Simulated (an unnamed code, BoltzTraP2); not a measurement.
# Carriers in AsN (invented, wurtzite type)

Aim: where do the bands of AsN (invented, wurtzite type) have their extrema, how heavy are electrons and holes, and what Seebeck coefficient follows?

Program: the unnamed code. Level of theory: DFT PBEsol, scalar-relativistic, plane waves, PAW. Results are calculated unless marked as measured.

This is a report of a sequence of runs, with most program output left out.

## Step 1: The structure

The structure is hexagonal, space group P6_3mc (No. 186). The conventional cell has a = 3.152 Å, b = 3.152 Å, c = 5.147 Å, α = 90.00°, β = 90.00°, γ = 120.00°. Nearest to As lie 4 N at 1.93 Å. Nearest to N lie 4 As at 1.93 Å. Farther neighbours and most contacts between anions are not listed.

Coordinates:

```
As N
1.0
     3.15168    0.00000    0.00000
    -1.57584    2.72943    0.00000
     0.00000    0.00000    5.14669
As N
2 2
Direct
  0.33333 0.66667 0.00000
  0.66667 0.33333 0.50000
  0.33333 0.66667 0.37500
  0.66667 0.33333 0.87500
```

## Step 2: A first look on a coarse mesh

A cheap first run: it tells metal from semiconductor and sets the mesh and the occupations of what follows.

input.yaml

```yaml
crystal:
  lattice:
    - [3.151678, 0.0, 0.0]
    - [-1.575839, 2.729433, 0.0]
    - [0.0, 0.0, 5.14669]
  atoms:
    - { symbol: As, position: [0.333333, 0.666667, 0.0] }
    - { symbol: As, position: [0.666667, 0.333333, 0.5] }
    - { symbol: "N", position: [0.333333, 0.666667, 0.375] }
    - { symbol: "N", position: [0.666667, 0.333333, 0.875] }
kpoints:
  mp_grid: { grid: [6, 6, 4] }
hamiltonian:
  xc: pbesol
scf:
  occupations: { method: gaussian, width: 0.1 }
output:
  forces: true
  stress: true
  eigenvalues: true
```

The run is started by

```console
$ dft run input.yaml --threads 2 --pin off --max-ram 5120MiB --backend cpu --events-out ev --progress --plain --runs-dir out
```

Elapsed: 1.6 s, on 2 threads of Arm Neoverse V1, shared host; peak memory 0.3 GiB; 3 s of CPU time.

This step gave:

```yaml
free_energy: -10376.6656 eV
energy_at_zero_smearing: -10376.6609 eV
smearing_term_ts: 0.009401 eV
pressure: 59.76 GPa
energy_per_atom: -2594.1652 eV
volume_per_atom: 11.07 Å³
gap_on_the_ground_state_mesh: 0 eV
```

Force by atom:

```csv
atom,x (eV/Å),y (eV/Å),z (eV/Å),size
As1,0.000,0.000,0.748,0.748
As2,0.000,0.000,0.748,0.748
N3,0.000,0.000,-0.748,0.748
N4,0.000,0.000,-0.748,0.748
```

The cell starts compressed (59.8 GPa), and the mesh shows no gap.

## Step 3: Rough relaxation

The start is far from rest, so a rough relaxation on the coarse mesh comes first.

Changes to input.yaml since step 2:

```diff
@@ -11,3 +11,3 @@
 kpoints:
-  mp_grid: { grid: [6, 6, 4] }
+  mp_grid: { grid: [9, 9, 4] }
 hamiltonian:
@@ -20 +20,6 @@
   eigenvalues: true
+relax:
+  adjacent_minimum: "off"
+  f_tol: 0.05
+  max_steps: 80
+  cell: { stress_tol: 0.5 }
```

The job ended after 36 s (2 threads; peak memory 0.37 GiB).

The steps of the relaxation:

```csv
step,energy less that of the first step (eV),largest force component (eV/Å),pressure (GPa),volume (Å³)
1,0.0000,0.9151,57.80,44.27
2,-1.5926,0.4456,27.48,50.32
3,-2.2321,0.1806,5.00,56.98
4,-2.2694,0.1317,0.60,58.81
5,-2.3151,0.1029,-2.15,60.16
6,-2.4255,0.2545,-5.00,60.69
7,-2.5714,0.3160,-4.74,59.41
8,-2.6788,0.1013,0.46,56.70
9,-2.6842,0.0390,-0.31,56.91
10*,-2.9450,0.0485,4.35,56.91
11,-2.9901,0.0034,1.12,58.71
12,-2.9927,0.0164,0.06,59.35
13*,-2.9996,0.0173,0.08,59.35
```

Relaxation steps marked * repeat the geometry before them on a plane-wave basis chosen anew for their cell, so energy and pressure can jump there.

The run keeps the 12 symmetry operations that it works with, so distortions that break them were not tested.

```
     cell as run  before  after   change
           a (Å)   3.152  3.814  +21.0 %
           b (Å)   3.152  3.814  +21.0 %
           c (Å)   5.147  4.711   -8.5 %
volume (Å³/atom)   11.07  14.84  +34.1 %
```

The atoms that moved most (Å, as changes of fractional coordinates times the final cell):

```
atom     dx     dy      dz  length
  N3  0.000  0.000   0.058   0.058
 As2  0.000  0.000  -0.058   0.058
 As1  0.000  0.000  -0.058   0.058
  N4  0.000  0.000   0.058   0.058
```

Final coordinates:

```xyz
4
Lattice="3.8143 0.0000 0.0000 -1.9072 3.3033 0.0000 0.0000 0.0000 4.7105" Properties=species:S:1:pos:R:3 pbc="T T T"
As    0.0000    2.2022   -0.0579
As    1.9072    1.1011    2.2974
N     0.0000    2.2022    1.8243
N     1.9072    1.1011    4.1796
```

A gap read on the k-mesh alone can miss the band edges.

Numbers from this step:

| Quantity | Value |
| --- | --- |
| free energy | -10379.7729 eV |
| pressure | 0.08450 GPa |
| energy per atom | -2594.9432 eV |
| volume per atom | 14.84 Å³ |
| VBM k | 0.2222, 0.3333, 0 |
| CBM k | 0.1111, 0.1111, 0 |
| gap on the ground-state mesh | 0.4573 eV |
| direct gap on the ground-state mesh | 1.587 eV |

The relaxation ends with a largest force component of 0.017 eV/Å and a pressure of 0.08 GPa.

## Step 4: Relaxing the structure

Gaps and masses hang on the geometry, which is therefore relaxed at this level first.

input.yaml

```yaml
crystal:
  lattice:
    - [3.8143093521, 0.0, 0.0]
    - [-1.9071546761, 3.3032887968, 0.0]
    - [0.0, 0.0, 4.7105335199]
  atoms:
    - { symbol: As, position: [0.3333333333, 0.6666666667, -0.0122910795] }
    - { symbol: As, position: [0.6666666667, 0.3333333333, 0.4877089205] }
    - { symbol: "N", position: [0.3333333333, 0.6666666667, 0.3872910795] }
    - { symbol: "N", position: [0.6666666667, 0.3333333333, 0.8872910795] }
kpoints:
  mp_grid: { grid: [12, 12, 8] }
hamiltonian:
  xc: pbesol
scf:
  occupations: { method: gaussian, width: 0.02 }
output:
  forces: true
  stress: true
  eigenvalues: true
  write_density: true
  write_potential: true
  elf: true
  volumetric_format: npy
relax:
  adjacent_minimum: "off"
  f_tol: 0.005
  max_steps: 80
  cell: { stress_tol: 0.05 }
```

The job ended after 32 s (2 threads; peak memory 0.45 GiB; 62 s of CPU time).

Little changed from the start: no atom moved by 0.005 Å and no cell edge by 0.1 %.

Numbers from this step:

| Quantity | Value |
| --- | --- |
| free energy | -10379.7793 eV |
| pressure | -0.005466 GPa |
| energy per atom | -2594.9448 eV |
| VBM k | 0.25, 0.3333, 0 |
| CBM k | 0.08333, 0.08333, 0 |
| gap on the ground-state mesh | 0.4480 eV |
| direct gap on the ground-state mesh | 1.611 eV |

ELF in the ac plane at fractional y = 0.333, with atoms of As and N within 0.2 Å of it. It is the smooth field of the valence electrons, not physical close to the nuclei.

Ten even steps from '_' (0.05) to '@' (0.82), each cell a mean:
```
--++**++====##@@%%**##@@%%++
--==++++--==##@@**..==%%%%++
::--==--::--**@@##==**%%%%==
..........::++%%@@@@@@%%**--
__________..--**%%%%%%##==::
__________..--++******++==::
..______..::==++++====++++--
::::::::::==**++--::::++**++
----==----==****--==--++##++
----++==--==**##++====**##++
::--====----**%%%%%%%%%%##==
..--==--::::==##%%@@@@%%++::
..::::::..__..--++++++==::__
__..::::..______........____
..::--::..____..::--::::..__
::======--::--++##%%%%**--::
--==++++==--++%%@@@@@@@@**--
```
Columns run along a (3.8 Å), rows up along c (4.7 Å). Atoms in or near the plane, at fractional coordinates: As at (0.67, 0.49), N at (0.67, 0.89).

Electrostatic potential energy in the ac plane at fractional y = 0.333, with atoms of As and N within 0.2 Å of it. With pseudopotentials it is smooth inside the atoms' cores, unlike the true potential.

Ten even steps from '_' (-36 eV) to '@' (14 eV), each cell a mean:
```
@@%%%%%%%%@@@@++..____--%%@@
@@%%%%%%@@@@%%==______::##@@
@@@@@@@@@@@@@@++..____--%%@@
@@@@@@@@@@@@@@##==::--**@@@@
@@@@@@@@@@@@@@%%##**##%%%%@@
@@@@@@@@@@@@%%**++++++**##%%
@@@@@@@@@@%%##++**####++**%%
@@@@@@@@@@%%****@@@@@@##++##
@@@@@@@@@@%%++**@@@@@@%%++##
@@@@@@@@@@%%****%%@@@@##++##
@@@@@@@@@@@@##++******++##%%
@@@@@@@@@@@@%%##******##%%@@
@@@@@@@@@@@@@@@@%%%%%%%%@@@@
@@@@@@@@@@@@@@@@@@@@@@@@@@@@
@@@@%%%%@@@@@@@@@@@@@@@@@@@@
@@%%%%%%%%@@@@@@@@%%@@@@@@@@
%%%%%%%%%%@@@@%%**==++##@@@@
```
Columns run along a (3.8 Å; values clipped at the 3rd and 97th percentile), rows up along c (4.7 Å). Atoms in or near the plane, at fractional coordinates: As at (0.67, 0.49), N at (0.67, 0.89).

Valence density in the ac plane at fractional y = 0.333, with atoms of As and N within 0.2 Å of it. It is the smooth field of the valence electrons, not physical close to the nuclei.

Ten steps, logarithmic in the rise over the least value, from '0' (0 e/Å³) to '9' (27 e/Å³), each cell a mean:
```
11111123455421
10111124555421
00000123455421
00000012344311
00000012333210
00000012333210
00000013566421
00000125798631
10000125899731
10001124788531
00000113455321
00000011222210
00000000111000
00000000000000
00000000010000
00000001222110
01111112343211
```
Columns run along a (3.8 Å), rows up along c (4.7 Å). Atoms in or near the plane, at fractional coordinates: As at (0.67, 0.49), N at (0.67, 0.89).

## Step 5: Tighter thresholds

The runs that follow take small differences, which need a base closer to rest than an ordinary relaxation gives.

input.yaml

```yaml
crystal:
  lattice:
    - [3.8161496958, 0.0, 0.0]
    - [-1.9080748479, 3.3048825812, 0.0]
    - [0.0, 0.0, 4.7074919624]
  atoms:
    - { symbol: As, position: [0.3333333333, 0.6666666667, -0.0124046286] }
    - { symbol: As, position: [0.6666666667, 0.3333333333, 0.4875953714] }
    - { symbol: "N", position: [0.3333333333, 0.6666666667, 0.3874046286] }
    - { symbol: "N", position: [0.6666666667, 0.3333333333, 0.8874046286] }
kpoints:
  mp_grid: { grid: [12, 12, 8] }
hamiltonian:
  xc: pbesol
scf:
  occupations: { method: fixed }
output:
  forces: true
  stress: true
  eigenvalues: true
relax:
  adjacent_minimum: "off"
  f_tol: 0.001
  max_steps: 60
  cell: { stress_tol: 0.01 }
```

The job ended after 42 s (2 threads; peak memory 0.44 GiB; 83 s of CPU time).

Little changed from the start: no atom moved by 0.005 Å and no cell edge by 0.1 %.

This step gave:

```yaml
pressure: 6.46e-4 GPa
gap_on_the_ground_state_mesh: 0.4488 eV
```

## Step 6: Bands over the whole zone

A mesh of 18×18×12 points at fixed density shows where the extrema lie and feeds the interpolation.

input.yaml

```yaml
crystal:
  lattice:
    - [3.8166050102, 0.0, 0.0]
    - [-1.9083025051, 3.3052768951, 0.0]
    - [0.0, 0.0, 4.7070178974]
  atoms:
    - { symbol: As, position: [0.3333333333, 0.6666666667, -0.0123581314] }
    - { symbol: As, position: [0.6666666667, 0.3333333333, 0.4876418686] }
    - { symbol: "N", position: [0.3333333333, 0.6666666667, 0.3873581314] }
    - { symbol: "N", position: [0.6666666667, 0.3333333333, 0.8873581314] }
kpoints:
  mp_grid: { grid: [12, 12, 8] }
  band_path:
    path:
      - [[0.0, 0.0, 0.0], [0.5, 0.0, 0.0], [0.33333333, 0.33333333, 0.0], [0.0, 0.0, 0.0], [0.0, 0.0, 0.5], [0.5, 0.0, 0.5], [0.33333333, 0.33333333, 0.5], [0.0, 0.0, 0.5]]
      - [[0.5, 0.0, 0.5], [0.5, 0.0, 0.0]]
      - [[0.33333333, 0.33333333, 0.5], [0.33333333, 0.33333333, 0.0]]
    npoints: 8
hamiltonian:
  xc: pbesol
scf:
  occupations: { method: gaussian, width: 0.01 }
  n_extra_bands: 10
output:
  eigenvalues: true
  boltztrap: { nscf_kmesh: [18, 18, 12] }
checkpoint:
  read: start.run
  write: ck
  compress: false
  write_wavefunctions: false
  write_every: 100000
```

The job ended after 29 s (2 threads; peak memory 0.44 GiB; 57 s of CPU time).

The electronic bands at the labelled points (eV, zero at the Fermi level of the run; v1 is the highest filled band, c1 the lowest empty one):

```csv
point,v4,v3,v2,v1,c1,c2,c3,c4
Γ,-5.56,-4.10,-3.12,-3.12,0.38,0.38,3.27,3.27
halfway,-5.00,-3.32,-3.31,-1.61,0.44,1.33,2.92,4.28
M,-5.99,-3.59,-3.09,-0.92,1.74,2.18,2.89,5.18
halfway,-6.18,-4.06,-1.95,-0.32,1.53,2.01,2.73,4.49
K,-6.69,-4.37,-0.44,-0.44,1.33,2.48,2.48,3.42
halfway,-5.14,-3.62,-2.62,-1.28,0.39,1.45,3.02,4.21
Γ,-5.56,-4.10,-3.12,-3.12,0.38,0.38,3.27,3.27
halfway,-4.62,-3.57,-3.57,-2.72,0.64,0.64,2.63,2.63
A,-4.50,-4.50,-2.61,-2.61,1.47,1.47,1.47,1.47
halfway,-4.51,-4.51,-1.88,-1.88,1.00,1.00,2.69,2.69
L,-4.46,-4.46,-1.91,-1.91,1.65,1.65,3.81,3.81
halfway,-4.00,-4.00,-1.24,-1.24,1.50,1.50,3.50,3.50
H,-3.82,-3.82,-0.62,-0.62,1.47,1.47,3.21,3.21
halfway,-4.29,-4.29,-1.51,-1.51,0.81,0.81,3.03,3.03
A,-4.50,-4.50,-2.61,-2.61,1.47,1.47,1.47,1.47
jump to L,-4.46,-4.46,-1.91,-1.91,1.65,1.65,3.81,3.81
halfway,-4.65,-4.26,-2.59,-1.79,2.08,2.42,2.79,4.59
M,-5.99,-3.59,-3.09,-0.92,1.74,2.18,2.89,5.18
jump to H,-3.82,-3.82,-0.62,-0.62,1.47,1.47,3.21,3.21
halfway,-5.29,-5.21,-0.39,-0.39,1.92,1.92,2.19,3.45
K,-6.69,-4.37,-0.44,-0.44,1.33,2.48,2.48,3.42
```

The path shows an indirect gap of 0.41 eV (valence top between M and K, conduction bottom between K and Γ). The least direct gap is 1.56 eV.

## Step 7: Locating the extrema

An extremum need not lie on a mesh point. Small steps around each candidate give slope and curvature, and a Newton step moves towards the true extremum.

input.yaml, the sections that differ from step 6:

```yaml
kpoints:
  mp_grid: { grid: [12, 12, 8] }
output:
  eigenvalues: true
  eigenstates:
    kpoints:
      - [0.111111111, 0.111111111, 0.0]
      - [0.143186126, 0.095073604, 0.0]
      - [0.111111111, 0.138888889, 0.0]
      - [0.111111111, 0.111111111, 0.039558107]
      - [0.133791572, 0.119412736, 0.0]
      - [0.133791572, 0.080129026, 0.0]
      - [0.133791572, 0.099770881, 0.027971806]
      - [0.133791572, 0.099770881, -0.027971806]
      [... 30 more points cut here ...]
# crystal, hamiltonian, scf, checkpoint: as in step 6
```

The job ended after 10 s (2 threads; peak memory 0.43 GiB; 20 s of CPU time).

## Step 8: Locating the extrema

input.yaml, the sections that differ from step 7:

```yaml
output:
  eigenvalues: true
  eigenstates:
    kpoints:
      - [0.105500302, 0.105500302, 0.0]
      - [0.116191974, 0.100154466, 0.0]
      - [0.105500302, 0.114759561, 0.0]
      - [0.105500302, 0.105500302, 0.013186036]
      - [0.113060456, 0.10826751, 0.0]
      - [0.113060456, 0.09517294, 0.0]
      - [0.113060456, 0.101720225, 0.009323935]
      - [0.113060456, 0.101720225, -0.009323935]
      [... 30 more points cut here ...]
# crystal, kpoints, hamiltonian, scf, checkpoint: as in step 7
```

Elapsed: 9.8 s, on 2 threads; peak memory 0.43 GiB; 19 s of CPU time.

## Step 9: Effective masses

Central differences along 13 directions give the curvature at each extremum. Two step lengths are used, which the caption names.

input.yaml, the sections that differ from step 8:

```yaml
output:
  eigenvalues: true
  eigenstates:
    kpoints:
      - [0.106328281, 0.106328281, 0.0]
      - [0.111187733, 0.103898554, 0.0]
      - [0.106328281, 0.11053669, 0.0]
      - [0.106328281, 0.106328281, 0.005993161]
      - [0.109764432, 0.107585999, 0.0]
      - [0.109764432, 0.10163441, 0.0]
      - [0.109764432, 0.104610205, 0.004237805]
      - [0.109764432, 0.104610205, -0.004237805]
      [... 98 more points cut here ...]
# crystal, kpoints, hamiltonian, scf, checkpoint: as in step 8
```

The job ended after 16 s (2 threads; peak memory 0.43 GiB).

This step gave:

| Property | Result |
| --- | --- |
| gap | 0.3838 eV |
| least direct gap at the extrema | 1.586 eV |

Principal masses from central differences at 0.008 and 0.03 1/Å; none where several bands meet, where no mass tensor could be fitted or where the gap at the point is too small for a parabola. Band extrema:

```
      band          point      k1      k2  k3  valleys in the zone  degeneracy  E - E_VBM (eV)  direct gap there (eV)  m1 (m_e)  m2 (m_e)  m3 (m_e)  DOS mass of one valley (m_e)  conductivity mass (m_e)  non-parabolicity (1/eV)
conduction  (0.11,0.11,0)  0.1063  0.1063   0                    6           1          0.3838                   2.28     0.958      1.07      1.52                          1.16                     1.14                        -
   valence  (0.24,0.38,0)  0.2359   0.382   0                    6           1               0                  1.586     0.333     0.612      1.47                         0.669                    0.564                        -
```

Cartesian directions of the cell. Directional masses, by row:

| band | point | branch from the edge | offset from the edge (eV) | m along 100 (m_e) | m along 010 (m_e) | m along 001 (m_e) | m along 110 (m_e) | m along 101 (m_e) | m along 011 (m_e) | m along 111 (m_e) |
| --- | --- | --- | --- | --- | --- | --- | --- | --- | --- | --- |
| conduction | (0.11,0.11,0) | 1 | 0 | 1.04 | 0.984 | 1.53 | 0.966 | 1.24 | 1.19 | 1.1 |
| valence | (0.24,0.38,0) | 1 | 0 | 0.327 | 0.59 | 1.53 | 0.443 | 0.534 | 0.847 | 0.569 |

The refined gap is 0.384 eV, 65 meV under the value on the ground-state mesh, which misses an extremum.

(Part 1 of 2 ends here.)

[Launcher and loader lines and one remark on files are left out of these logs.]

[Logs are printed without paths, hosts, clocks, repeated set-up lines and the standing remarks that a program may print on its own settings, such as how far it seeks lower states.]

[Hosts, paths, dates, database ids (printed as entryN), source tags and the programs' standing remarks are cut or masked in the printed files.]
